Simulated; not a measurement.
## Magnetic state of 1 ML Co on Mo(001), 1 substrate layers from several starts

Wanted: the moments of 1 ML Co on Mo(001), 1 substrate layers and the energy of each order that was tried.

Method: LDA; plane-wave spin-polarised DFT, collinear, PAW, relaxation of atoms; PAW set soft_1.

This is a report of a sequence of runs, with most program output left out.

## Step 1: Starting point

The cell holds 2 atoms: 1 Mo and 1 Co. Cell: a = 3.147 Å, b = 3.147 Å, c = 15.369 Å, α = 90.0°, β = 90.0°, γ = 90.0°. pseudomorphic film on a typed substrate lattice, hard-sphere layer spacings, unrelaxed, 14 A of vacuum. Vacuum lies along c.

## Step 2: A first, coarse relaxation

The atoms that the input leaves free are moved downhill until their forces fall under the threshold; the cell stays fixed.

input.yaml reads:

```yaml
crystal:
  lattice:
    - [3.14683, 0.0, 0.0]
    - [0.0, 3.14683, 0.0]
    - [0.0, 0.0, 15.369124]
  atoms:
    - { symbol: Mo, position: [0.0, 0.0, 0.455459] }
    - { symbol: Co, position: [0.5, 0.5, 0.544541], spin: 2.0 }
magnetization:
  spin_polarized: true
kpoints:
  mp_grid: { grid: [8, 8, 1] }
hamiltonian:
  xc: lda
  pseudopotentials: { kind: paw, paw: { folder: soft_1 }, xc_functional: pbe }
scf:
  occupations: { method: fermi_dirac, width: 0.1 }
  lower_state_search: "off"
relax:
  adjacent_minimum: "off"
  f_tol: 0.05
  max_steps: 40
```

Launch:

```sh
$ dft run input.yaml --threads 4 --pin off --max-ram 8192MiB --backend cpu --events-out ev --progress --plain --runs-dir out
```

Elapsed: 19 s, on 4 threads of Intel Xeon Platinum 8488C (Sapphire Rapids), shared host; peak memory 0.48 GiB.

Relaxation path:

```csv
step,energy less that of the first step (eV),largest force component (eV/Å)
1,0.0000,2.3989
2,-0.6472,0.4166
3,-0.6581,0.0711
4,-0.6584,0.0068
```

The run keeps the 8 symmetry operations that it works with, so distortions that break them were not tested.

The atoms that moved most (Å):

```csv
atom,dx,dy,dz,length
Mo1,0.000,0.000,0.223,0.223
Co2,0.000,0.000,-0.223,0.223
```

The relaxed structure:

```xyz
2
Lattice="3.1468 0.0000 0.0000 0.0000 3.1468 0.0000 0.0000 0.0000 15.3691" Properties=species:S:1:pos:R:3
Mo    0.0000    0.0000    7.2231
Co    1.5734    1.5734    8.1461
```

The relaxation ends 329 meV an atom lower, with a largest force component of 0.0068 eV/Å.

## Step 3: Relaxation

Starting from the last geometry, the atoms are relaxed further.

input.yaml, the sections that differ from step 2:

```yaml
crystal:
  lattice:
    - [3.14683, 0.0, 0.0]
    - [0.0, 3.14683, 0.0]
    - [0.0, 0.0, 15.369124]
  atoms:
    - { symbol: Mo, position: [0.0, 0.0, 0.4699718] }
    - { symbol: Co, position: [0.5, 0.5, 0.5300282], spin: 2.0 }
kpoints:
  mp_grid: { grid: [10, 10, 1] }
relax:
  adjacent_minimum: "off"
  f_tol: 0.01
  max_steps: 60
# magnetization, hamiltonian, scf: as in step 2
```

The job ended after 15 s (4 threads; peak memory 0.5 GiB; 53 s of CPU time).

Hardly anything moved in the relaxation; the energy changed by under 0.2 meV an atom.

## Step 4: Run 1 (ferro +)

The density is converged from the given moments; the state reached depends on that start.

All moments start parallel, the simplest order.

input.yaml, the sections that differ from step 3:

```yaml
crystal:
  lattice:
    - [3.14683, 0.0, 0.0]
    - [0.0, 3.14683, 0.0]
    - [0.0, 0.0, 15.369124]
  atoms:
    - { symbol: Mo, position: [0.0, 0.0, 0.46989419] }
    - { symbol: Co, position: [0.5, 0.5, 0.53010581], spin: 2.0 }
checkpoint:
  write: ground.run
  compress: false
  write_wavefunctions: false
  write_every: 100000
# magnetization, kpoints, hamiltonian, scf: as in step 3
# relax: removed
```

It took 9.8 s on 4 threads; peak memory 0.48 GiB; 33 s of CPU time.

Site moment by atom:

```csv
atom,site moment (μB)
Mo1,0.0000
Co2,0.0001
```

The run ends non-magnetic by the rule used here (no moment over 0.15 μB; the largest is 0.000).

## Step 5: Start 2: antiferro q=(1/2,1/2,0) +−

Wavevectors q are in fractions of the reciprocal vectors of the first cell as typed.

Opposed moments come next; the k mesh has the same density, so that energies compare.

This order needs a doubled cell of 4 atoms.

input.yaml, the sections that differ from step 4:

```yaml
crystal:
  lattice:
    - [6.29366, 0.0, 0.0]
    - [3.14683, 3.14683, 0.0]
    - [0.0, 0.0, 15.369124]
  atoms:
    - { symbol: Mo, position: [0.0, 0.0, 0.46989419] }
    - { symbol: Mo, position: [0.5, 0.0, 0.46989419] }
    - { symbol: Co, position: [0.0, 0.5, 0.53010581], spin: 2.0 }
    - { symbol: Co, position: [0.5, 0.5, 0.53010581], spin: -2.0 }
kpoints:
  mp_grid: { grid: [5, 10, 1] }
# magnetization, hamiltonian, scf, checkpoint: as in step 4
```

Elapsed: 15 s, on 4 threads; peak memory 0.77 GiB.

Site moment by atom:

```csv
atom,site moment (μB)
Mo1,0.000
Mo2,0.000
Co3,0.642
Co4,-0.642
```

The run ends antiferromagnetic, with moments up to 0.642 μB, 2.41 meV an atom below the first run in free energy.

## Step 6: Start 3: antiferro q=(0,1/2,0) +−

This order needs a doubled cell of 4 atoms.

This run holds the same structure in another cell (a 6.294 → 3.147 Å, b 4.450 → 6.294 Å, γ 45.0 → 90.0°).

input.yaml, the sections that differ from step 5:

```yaml
crystal:
  lattice:
    - [3.14683, 0.0, 0.0]
    - [0.0, 6.29366, 0.0]
    - [0.0, 0.0, 15.369124]
  atoms:
    - { symbol: Mo, position: [0.0, 0.0, 0.46989419] }
    - { symbol: Mo, position: [0.0, 0.5, 0.46989419] }
    - { symbol: Co, position: [0.5, 0.25, 0.53010581], spin: 2.0 }
    - { symbol: Co, position: [0.5, 0.75, 0.53010581], spin: -2.0 }
kpoints:
  mp_grid: { grid: [10, 5, 1] }
# magnetization, hamiltonian, scf, checkpoint: as in step 5
```

Run time: 25 s. Hardware: 4 threads; peak memory 0.76 GiB.

Site moment by atom:

```csv
atom,site moment (μB)
Mo1,0.000
Mo2,0.000
Co3,0.581
Co4,-0.581
```

The run ends antiferromagnetic, with moments up to 0.581 μB, 2.04 meV an atom below the first run in free energy.

## Step 7: Energies of the orders

Lowest of the starts tried; no proof of the ground state; «order kept» is no where a typed moment turned over or fell under 0.15 μB. Ranking, by row:

```csv
typed order,final state,order kept,energy over the lowest (meV an atom),energy (meV a magnetic atom),largest moment (μB),net moment (μB a cell),atoms
"antiferro q=(1/2,1/2,0) +-",antiferromagnetic,yes,0,0,0.642,0,4
"antiferro q=(0,1/2,0) +-",antiferromagnetic,yes,0.369,0.739,0.581,0,4
ferro +,non-magnetic,no,2.408,4.816,0,0,2
```

## Step 8: What came out

- lowest state found: antiferromagnetic (typed antiferro q=(1/2,1/2,0) +−)
- largest site moment in that state: 0.642 μB
- net moment a cell in that state: 0 μB
- next state: antiferromagnetic, 0.739 meV a magnetic atom higher

What this shows: Of the runs that finished, the antiferromagnetic state from the start «antiferro q=(1/2,1/2,0) +−» lies lowest, with moments up to 0.642 μB, 0.74 meV a magnetic atom below the next, another antiferromagnetic state. The two lowest states lie so close that the mesh, the functional or spin–orbit coupling could swap them. 1 of 3 starts lost or turned typed moments, so their energies belong to the state reached, not the one typed. These are free energies at a smearing of 0.1 eV.

Caveats: Only free energies at a smearing of 0.1 eV are compared; with states at the Fermi level the differences shift at zero width. Only the starts of this study were tried, which is no proof of the ground state: further patterns and wavevectors are not in the ranking. The program's own search for lower states was off in the run that this rests on.

[Logs and program files are shortened in this print: banners, set-up blocks, solver, clock and traceback lines can be left out without a mark of their own.]

[Logs are printed without paths, hosts, clocks, repeated set-up lines and the standing remarks that a program may print on its own settings, such as how far it seeks lower states.]

[Hosts, paths, dates, database ids (printed as entryN), source tags and the programs' standing remarks are cut or masked in the printed files.]

[Where a cell is said to come from a database of computed structures, the database is the Materials Project.]
